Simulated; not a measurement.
**Simulated STM of Zr2CO2 MXene, 2 layers, AB**

Aim: Tersoff-Hamann images and vacuum spectra of Zr2CO2 MXene, 2 layers, AB.

Calculated with an electronic-structure code; plane-wave DFT, r2SCAN-D4, built-in PAW, in the first sound run; inputs show where later runs differ.

## 1. The starting structure

The cell holds 10 atoms: 4 O, 4 Zr and 2 C. Cell: a = 3.289 Å, b = 3.289 Å, c = 56.606 Å, α = 90.0°, β = 90.0°, γ = 120.0°. Vacuum lies along c.

## 2. Relaxation

The starting cell is a guess, so the in-plane lattice and the atoms are relaxed first, with the slab cut off from its images along the normal.

input.yaml reads:

```yaml
crystal:
  lattice:
    - [3.289, 0.0, 0.0]
    - [-1.6445, 2.848357553, 0.0]
    - [0.0, 0.0, 56.6058935935]
  atoms:
    - { symbol: O, position: [0.3333333333, 0.6666666667, 0.3868855098] }
    - { symbol: Zr, position: [0.6666666667, 0.3333333333, 0.4077088119] }
    - { symbol: C, position: [0.0, 0.0, 0.4306349013] }
    - { symbol: Zr, position: [0.3333333333, 0.6666666667, 0.4535609906] }
    - { symbol: O, position: [0.6666666667, 0.3333333333, 0.4743842927] }
    - { symbol: O, position: [0.6666666667, 0.3333333333, 0.5256157073] }
    - { symbol: Zr, position: [0.0, 0.0, 0.5464390094] }
    - { symbol: C, position: [0.3333333333, 0.6666666667, 0.5693650987] }
    - { symbol: Zr, position: [0.6666666667, 0.3333333333, 0.5922911881] }
    - { symbol: O, position: [0.0, 0.0, 0.6131144902] }
  periodic: [true, true, false]
kpoints:
  mp_grid: { grid: [10, 10, 1] }
hamiltonian:
  xc: r2scan
  dispersion: d4
scf:
  occupations: { method: fermi_dirac, width: 0.05 }
  convergence: { dr2_threshold: 1.0e-09 }
relax:
  f_tol: 0.015
  max_steps: 90
  cell: {}
output:
  write_potential: true
  write_density: true
  volumetric_format: npy
```

Launch:

```
$ dft run input.yaml --threads 4 --pin off --max-ram 6144MiB --backend cpu --events-out ev --progress --plain --runs-dir out
```

Then come: images and spectra; another functional: hamiltonian.xc = "lda"; another functional: hamiltonian.xc = "rpbe"; A changed input; the same run with other settings: efield.amplitude = 0.2. Settings of the main run: cutoff 500 eV, 24×24×1 k-mesh, Fermi-Dirac occupations, smearing width 0.05 eV, surface Zr2CO2 MXene, 2 layers, AB, biases (-0.8, -2, -3, 0.8, 2, 3) V, heights (3, 5) Å.

What does the calculation give for the filled states, sample bias -0.8 V, setpoint the mean density at 5 Å; and empty states, sample bias +3 V, setpoint the mean density at 3 Å?

The bright spots lie over a point to the side of Zr or, by bias and height, over Zr or, by bias and height, over O in the filled states and over O or, by bias and height, over C or, by bias and height, over Zr in the empty states, with corrugations from 0.013 to 0.31 Å. Between 3 and 5 Å the density falls as exp(−2κz) with κ from 1.01 to 1.43 Å⁻¹, so the current drops by a factor of 7.6 to 17 per ångström. Biases count from the Fermi level of the run, which lies in the gap, so windows that don't reach a band edge give no image.

* filled states, sample bias -0.8 V, setpoint the mean density at 3 Å: corrugation 0.12 Å, highest 0.8 Å off the nearest upper atom (Zr)
* filled states, sample bias -0.8 V, setpoint the mean density at 5 Å: corrugation 0.013 Å, highest over Zr
* filled states, sample bias -2 V, setpoint the mean density at 3 Å: corrugation 0.16 Å, highest over O
* filled states, sample bias -2 V, setpoint the mean density at 5 Å: corrugation 0.024 Å, highest over O
* filled states, sample bias -3 V, setpoint the mean density at 3 Å: corrugation 0.22 Å, highest over O
* filled states, sample bias -3 V, setpoint the mean density at 5 Å: corrugation 0.039 Å, highest over O
* empty states, sample bias +0.8 V, setpoint the mean density at 3 Å: corrugation 0.21 Å, highest over O
* empty states, sample bias +0.8 V, setpoint the mean density at 5 Å: corrugation 0.27 Å, highest over C
* empty states, sample bias +2 V, setpoint the mean density at 3 Å: corrugation 0.13 Å, highest over Zr
* empty states, sample bias +2 V, setpoint the mean density at 5 Å: corrugation 0.023 Å, highest over C
* empty states, sample bias +3 V, setpoint the mean density at 3 Å: corrugation 0.31 Å, highest over Zr
* empty states, sample bias +3 V, setpoint the mean density at 5 Å: corrugation 0.076 Å, highest over Zr

The Tersoff-Hamann model takes an s-wave tip and leaves out forces between tip and sample. Spin-orbit coupling is left out. The MXene's terminations sit over the metal atoms of its far layer; the site over carbon or nitrogen, which some compounds prefer, was not run.

Wall times in the study that this comes from, which may hold more runs than are used here (Zr2CO2, 10 atoms), all on 4 threads of Arm Neoverse V2, shared host:

| run | level | k-mesh | cutoff | wall time |
| --- | --- | --- | --- | --- |
| cell relaxation | r2SCAN-D4 | 10×10×1 | 500 eV | 2.2 min |
| SCF and DOS | r2SCAN-D4 | 24×24×1 | 500 eV | 84 s |
| SCF | LDA | 24×24×1 | 420 eV | 31 s |
| SCF | RPBE | 24×24×1 | 420 eV | 30 s |
| SCF (altered settings) | r2SCAN-D4 | 5×5×1 | 500 eV | 7 s |
| SCF (altered settings) | r2SCAN-D4 | 24×24×1 | 500 eV | 87 s |

[Logs are printed without paths, hosts, clocks, repeated set-up lines and the standing remarks that a program may print on its own settings, such as how far it seeks lower states.]

[Hosts, paths, dates, database ids (printed as entryN), source tags and the programs' standing remarks are cut or masked in the printed files.]
